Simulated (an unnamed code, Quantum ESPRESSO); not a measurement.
# 1T-SbSeI, 1 layer in an electric field, part 2 of 6

How does 1T-SbSeI, 1 layer respond to a gate-like field without added charge?

Quantum ESPRESSO 7.5; plane-wave DFT, PBEsol, GBRV ultrasoft pseudopotentials; geometry and cross-check by the unnamed code with PAW datasets.

So far: The structure; Geometry from the unnamed code.

### Step 3. SCF with pw.x: no field

The zero-field run is the reference. tefield and dipfield are on already, so that all runs share k-points and boundary.

Level of this step: plane-wave DFT, PBEsol, GBRV ultrasoft pseudopotentials (Quantum ESPRESSO 7.5).

f0.in reads:

```
&control
  prefix = 'f0'
  outdir = './out'
  pseudo_dir = './pseudo'
  calculation = 'scf'
  tprnfor = .true.
  tefield = .true.
  dipfield = .true.
/
&system
  ibrav = 0
  nat = 3
  ntyp = 3
  ecutwfc = 40
  ecutrho = 200
  occupations = 'smearing'
  smearing = 'fd'
  degauss = 0.004
  edir = 3
  emaxpos = 0.97
  eopreg = 0.04
  eamp = 0.0
/
&electrons
  conv_thr = 1e-09
  mixing_beta = 0.4
  electron_maxstep = 120
  mixing_mode = 'plain'
/
ATOMIC_SPECIES
  I   126.9045  i_pbesol_v1.uspp.F.UPF
  Sb  121.7600  sb_pbesol_v1.4.uspp.F.UPF
  Se  78.9710  se_pbesol_v1.uspp.F.UPF
CELL_PARAMETERS angstrom
  4.17109799147019 0.00000000000000 0.00000000000000
  -2.08554899573510 3.61227682228743 0.00000000000000
  0.00000000000000 0.00000000000000 19.99951535300000
ATOMIC_POSITIONS crystal
  I   0.666666666667 0.333333333333 0.408964072626
  Sb  0.000000000000 0.000000000000 0.514408974314
  Se  0.333333333333 0.666666666667 0.587877286860
K_POINTS automatic
  6 6 1 0 0 0
```

Run with:

```bash
$ OMP_NUM_THREADS=1 mpirun -n 4 pw.x -nk 2 -in f0.in > f0.out
```

The program printed:

```text
Program PWSCF v.7.5 starts
[citation notice left out]

     Parallel version (MPI & OpenMP), running on       4 processor cores
     Number of MPI processes:                 4
     Threads/MPI process:                     1

     MPI processes distributed on     1 nodes
[...]
Current dimensions of program PWSCF are:
     Max number of different atomic species (ntypx) = 10
     Max number of k-points (npk) =  40000
     Max angular momentum in pseudopotentials (lmaxx) =  4
     Presently no symmetry can be used with electric field

     K-points division:     npool     =       2
     R & G space division:  proc/nbgrp/npool/nimage =       2
     Subspace diagonalization in iterative solution of the eigenvalue problem:
     a serial algorithm will be used

     Parallelization info
     --------------------
     sticks:   dense  smooth     PW     G-vecs:    dense   smooth      PW
     Min         423     336    105                48561    34680    6177
     Max         424     337    106                48588    34701    6190
     Sum         847     673    211                97149    69381   12367

     Using Slab Decomposition

     bravais-lattice index     =            0
     lattice parameter (alat)  =       7.8822  a.u.
     unit-cell volume          =    2033.5155 (a.u.)^3
     number of atoms/cell      =            3
     number of atomic types    =            3
     number of electrons       =        28.00
     number of Kohn-Sham states=           18
     kinetic-energy cutoff     =      40.0000  Ry
     charge density cutoff     =     200.0000  Ry
     scf convergence threshold =      1.0E-09
     mixing beta               =       0.4000
     number of iterations used =            8  plain     mixing
     Exchange-correlation= SLA  PW   PSX  PSC
                           (   1   4  10   8   0   0   0)

     celldm(1)=   7.882233  celldm(2)=   0.000000  celldm(3)=   0.000000
     celldm(4)=   0.000000  celldm(5)=   0.000000  celldm(6)=   0.000000

     crystal axes: (cart. coord. in units of alat)
               a(1) = (   1.000000   0.000000   0.000000 )
               a(2) = (  -0.500000   0.866025   0.000000 )
               a(3) = (   0.000000   0.000000   4.794784 )

     reciprocal axes: (cart. coord. in units 2 pi/alat)
               b(1) = (  1.000000  0.577350 -0.000000 )
               b(2) = (  0.000000  1.154701  0.000000 )
               b(3) = (  0.000000 -0.000000  0.208560 )

     PseudoPot. # 1 for I  read from file:
     ./pseudo/i_pbesol_v1.uspp.F.UPF
     Pseudo is Ultrasoft + core correction, Zval =  7.0
     Generated by new atomic code, or converted to UPF format
     Using radial grid of  893 points,  6 beta functions with:
                l(1) =   0
                l(2) =   0
                l(3) =   1
                l(4) =   1
                l(5) =   2
                l(6) =   2
     Q(r) pseudized with  8 coefficients,  rinner =    1.500   1.500   1.500
                                                       1.500   1.500

     PseudoPot. # 2 for Sb read from file:
     ./pseudo/sb_pbesol_v1.4.uspp.F.UPF
     Pseudo is Ultrasoft + core correction, Zval = 15.0
     Generated by new atomic code, or converted to UPF format
     Using radial grid of  891 points,  6 beta functions with:
                l(1) =   0
                l(2) =   0
                l(3) =   1
                l(4) =   1
                l(5) =   2
                l(6) =   2
     Q(r) pseudized with  8 coefficients,  rinner =    1.350   1.350   1.350
                                                       1.350   1.350

     PseudoPot. # 3 for Se read from file:
     ./pseudo/se_pbesol_v1.uspp.F.UPF
     Pseudo is Ultrasoft + core correction, Zval =  6.0
     Generated by new atomic code, or converted to UPF format
     Using radial grid of  877 points,  6 beta functions with:
                l(1) =   0
                l(2) =   0
                l(3) =   1
                l(4) =   1
                l(5) =   2
                l(6) =   2
     Q(r) pseudized with  8 coefficients,  rinner =    1.300   1.300   1.300
                                                       1.300   1.300

     atomic species   valence    mass     pseudopotential
     I                 7.00   126.90450     I ( 1.00)
     Sb               15.00   121.76000     Sb( 1.00)
     Se                6.00    78.97100     Se( 1.00)

     No symmetry found

   Cartesian axes

     site n.     atom                  positions (alat units)
         1        I      tau(   1) = (   0.5000000   0.2886751   1.9608945  )
         2        Sb     tau(   2) = (   0.0000000   0.0000000   2.4664801  )
         3        Se     tau(   3) = (  -0.0000000   0.5773503   2.8187448  )

     number of k points=    20  Fermi-Dirac smearing, width (Ry)=  0.0040
                       cart. coord. in units 2pi/alat
        k(    1) = (   0.0000000   0.0000000   0.0000000), wk =   0.0555556
        k(    2) = (   0.0000000   0.1924501   0.0000000), wk =   0.1111111
        k(    3) = (   0.0000000   0.3849002   0.0000000), wk =   0.1111111
        k(    4) = (   0.0000000  -0.5773503   0.0000000), wk =   0.0555556
        k(    5) = (   0.1666667   0.0962250   0.0000000), wk =   0.1111111
        k(    6) = (   0.1666667   0.2886751   0.0000000), wk =   0.1111111
        k(    7) = (   0.1666667   0.4811252   0.0000000), wk =   0.1111111
        k(    8) = (   0.1666667  -0.4811252   0.0000000), wk =   0.1111111
        k(    9) = (   0.1666667  -0.2886751   0.0000000), wk =   0.1111111
        k(   10) = (   0.1666667  -0.0962250   0.0000000), wk =   0.1111111
[...]
k(   20) = (  -0.5000000  -0.8660254   0.0000000), wk =   0.0555556

     Dense  grid:    97149 G-vectors     FFT dimensions: (  36,  36, 180)

     Smooth grid:    69381 G-vectors     FFT dimensions: (  32,  32, 160)

     Check: negative core charge=   -0.000001

     Initial potential from superposition of free atoms

     starting charge      26.9998, renormalised to      28.0000

     negative rho (up, down):  3.538E-04 0.000E+00

     Adding external electric field

     Computed dipole along edir(3) :
        Dipole                0.4160 Ry au,          1.0574 Debye
        Dipole field          0.0026 Ry au,

        Potential amp.       -0.1865 Ry
        Total length         36.2819 bohr

     Starting wfcs are   17 randomized atomic wfcs +    1 random wfcs

[...]
Dipole field         -0.0089 Ry au,

        Potential amp.        0.6490 Ry
        Total length         36.2819 bohr

     total energy              =    -292.75254926 Ry
     estimated scf accuracy    <       0.91686449 Ry

     iteration #  2     ecut=    40.00 Ry     beta= 0.40
[...]
negative rho (up, down):  1.906E-04 0.000E+00

[...]
Dipole                0.1467 Ry au,          0.3730 Debye
[...]
total energy              =    -292.44846934 Ry
     estimated scf accuracy    <       7.00346769 Ry

     iteration #  3     ecut=    40.00 Ry     beta= 0.40
[...]
negative rho (up, down):  1.675E-04 0.000E+00

[...]
Dipole                0.0311 Ry au,          0.0791 Debye
[...]
total energy              =    -293.08036062 Ry
     estimated scf accuracy    <       0.08768936 Ry

     iteration #  4     ecut=    40.00 Ry     beta= 0.40
[...]
negative rho (up, down):  2.090E-04 0.000E+00

[...]
Dipole               -0.0054 Ry au,         -0.0136 Debye
[...]
total energy              =    -293.08920695 Ry
     estimated scf accuracy    <       0.00337952 Ry

     iteration #  5     ecut=    40.00 Ry     beta= 0.40
[...]
negative rho (up, down):  2.916E-04 0.000E+00

[...]
Dipole               -0.0031 Ry au,         -0.0078 Debye
[...]
total energy              =    -293.08947825 Ry
     estimated scf accuracy    <       0.00108301 Ry

     iteration #  6     ecut=    40.00 Ry     beta= 0.40
[...]
negative rho (up, down):  3.152E-04 0.000E+00

[...]
Dipole               -0.0047 Ry au,         -0.0120 Debye
[...]
total energy              =    -293.08960238 Ry
     estimated scf accuracy    <       0.00010389 Ry

     iteration #  7     ecut=    40.00 Ry     beta= 0.40
[...]
negative rho (up, down):  3.337E-04 0.000E+00

[...]
Dipole               -0.0036 Ry au,         -0.0092 Debye
[...]
total energy              =    -293.08962265 Ry
     estimated scf accuracy    <       0.00000395 Ry

     iteration #  8     ecut=    40.00 Ry     beta= 0.40
[...]
negative rho (up, down):  3.408E-04 0.000E+00

[...]
Dipole               -0.0036 Ry au,         -0.0091 Debye
[...]
total energy              =    -293.08962762 Ry
     estimated scf accuracy    <       0.00000088 Ry

     iteration #  9     ecut=    40.00 Ry     beta= 0.40
[...]
negative rho (up, down):  3.459E-04 0.000E+00

[...]
Dipole               -0.0036 Ry au,         -0.0091 Debye
[...]
total energy              =    -293.08962770 Ry
     estimated scf accuracy    <       0.00000012 Ry

     iteration # 10     ecut=    40.00 Ry     beta= 0.40
[...]
negative rho (up, down):  3.478E-04 0.000E+00

[...]
Dipole               -0.0037 Ry au,         -0.0093 Debye
[...]
total energy              =    -293.08962772 Ry
     estimated scf accuracy    <          7.9E-09 Ry

     iteration # 11     ecut=    40.00 Ry     beta= 0.40
[...]
negative rho (up, down):  3.491E-04 0.000E+00

[...]
Dipole               -0.0037 Ry au,         -0.0093 Debye
[...]
total energy              =    -293.08962772 Ry
     estimated scf accuracy    <          1.2E-09 Ry

     iteration # 12     ecut=    40.00 Ry     beta= 0.40
[...]
negative rho (up, down):  3.510E-04 0.000E+00

[...]
Dipole               -0.0037 Ry au,         -0.0093 Debye
[...]
End of self-consistent calculation

          k = 0.0000 0.0000 0.0000 (  8627 PWs)   bands (ev):

   -31.0909 -31.0897 -31.0897 -31.0857 -31.0857 -15.3466 -14.2676  -9.7164
    -4.1143  -3.6830  -3.6830  -2.8351  -2.8351  -2.6771  -0.8703  -0.0338
    -0.0338   2.9163

          k = 0.0000 0.1925 0.0000 (  8656 PWs)   bands (ev):

   -31.0907 -31.0892 -31.0881 -31.0867 -31.0859 -15.1463 -14.1677  -9.9047
    -5.0280  -4.1216  -4.0406  -3.5892  -2.8686  -2.1355  -0.5137   0.3532
     0.4650   3.2811

          k = 0.0000 0.3849 0.0000 (  8672 PWs)   bands (ev):

   -31.0917 -31.0886 -31.0869 -31.0865 -31.0846 -14.6364 -13.9734 -10.4864
    -6.0415  -4.8599  -4.7098  -3.5765  -3.0711  -2.7831  -0.1590   0.8676
     1.1510   2.9857

          k = 0.0000-0.5774 0.0000 (  8686 PWs)   bands (ev):

   -31.0924 -31.0894 -31.0866 -31.0857 -31.0830 -14.2485 -13.9268 -10.9015
    -6.4303  -5.0133  -4.9398  -3.6913  -3.1824  -3.0630  -0.1546   1.0128
     1.1939   2.6974

          k = 0.1667 0.0962 0.0000 (  8656 PWs)   bands (ev):

   -31.0907 -31.0892 -31.0881 -31.0867 -31.0859 -15.1463 -14.1677  -9.9047
    -5.0280  -4.1216  -4.0406  -3.5892  -2.8686  -2.1355  -0.5137   0.3532
     0.4650   3.2811

          k = 0.1667 0.2887 0.0000 (  8676 PWs)   bands (ev):

   -31.0900 -31.0891 -31.0879 -31.0865 -31.0853 -14.7872 -14.0159 -10.3010
    -5.5783  -5.3199  -4.2238  -3.7242  -3.2719  -2.1902   0.0236   0.7055
     0.9053   3.5236

[...]
the Fermi energy is    -1.4459 ev

!    total energy              =    -293.08962772 Ry
     estimated scf accuracy    <          1.7E-11 Ry
     smearing contrib. (-TS)   =      -0.00000015 Ry
     internal energy E=F+TS    =    -293.08962758 Ry

     The total energy is F=E-TS. E is the sum of the following terms:
     one-electron contribution =    -771.56638873 Ry
     hartree contribution      =     390.76412747 Ry
     xc contribution           =    -120.71094374 Ry
     ewald contribution        =     208.42357734 Ry
     electric field correction =       0.00000008 Ry

     convergence has been achieved in  12 iterations

     negative rho (up, down):  3.510E-04 0.000E+00

     Forces acting on atoms (cartesian axes, Ry/au):

     atom    1 type  1   force =    -0.00000002    0.00000000    0.00999103
     atom    2 type  2   force =     0.00000005    0.00000000   -0.00051392
     atom    3 type  3   force =    -0.00000003   -0.00000000   -0.00947711

     Total force =     0.013780     Total SCF correction =     0.000006

[...]
=------------------------------------------------------------------------------=
   JOB DONE.
=------------------------------------------------------------------------------=
[key lines of the parts left out:]
Dipole field         -0.0000 Ry au,
```

Read from the output:

```
free energy                          : -3987.6875 eV
Fermi energy                         : -1.446 eV
dipole along the normal              : -0.001936 e·Å
valence top, on the run's zero       : -2.135 eV
conduction bottom, on the run's zero : -0.8703 eV
gap by band count                    : 1.265 eV
```

The run needed 12 iterations to bring the estimated error under 1e-09 Ry; the largest force on any atom, held or free, is 0.26 eV/Å.

### Step 4. Electrostatic potential

plot_num = 11 writes the bare and Hartree potential. It leaves out exchange and correlation, which fade slowly, so it flattens close to the surface.

f0.pot.in reads:

```
&inputpp
  prefix = 'f0'
  outdir = './out'
  filplot = 'f0.pot.dat'
  plot_num = 11
/
```

Run with:

```bash
$ OMP_NUM_THREADS=1 mpirun -n 4 pp.x -in f0.pot.in > f0.pot.out
```

Read from the output:

```
slope of the potential above                                          : 2.65e-5 eV/Å
upper vacuum line continued to the top atoms, over the valence top    : 5.782 eV
slope of the potential below                                          : -3.20e-5 eV/Å
lower vacuum line continued to the bottom atoms, over the valence top : 5.759 eV
vacuum level at the upper face over the valence top of the mesh       : 5.783 eV
vacuum level at the lower face over the valence top of the mesh       : 5.759 eV
```

The vacuum is flat to 0.1 meV/Å, so its level is well defined. Inside the slab the curve depends on the local part of the pseudopotentials; only the vacuum level has a meaning of its own.

(Continued in part 3 of 6.)

[Logs are printed without paths, hosts, clocks, repeated set-up lines and the standing remarks that a program may print on its own settings, such as how far it seeks lower states.]

[Hosts, paths, dates, database ids (printed as entryN), source tags and the programs' standing remarks are cut or masked in the printed files.]

[Maps of the electrostatic potential energy from the unnamed code leave out the sawtooth potential of an applied field or a dipole correction, so their vacuum need not be flat; planar profiles and work functions include it.]
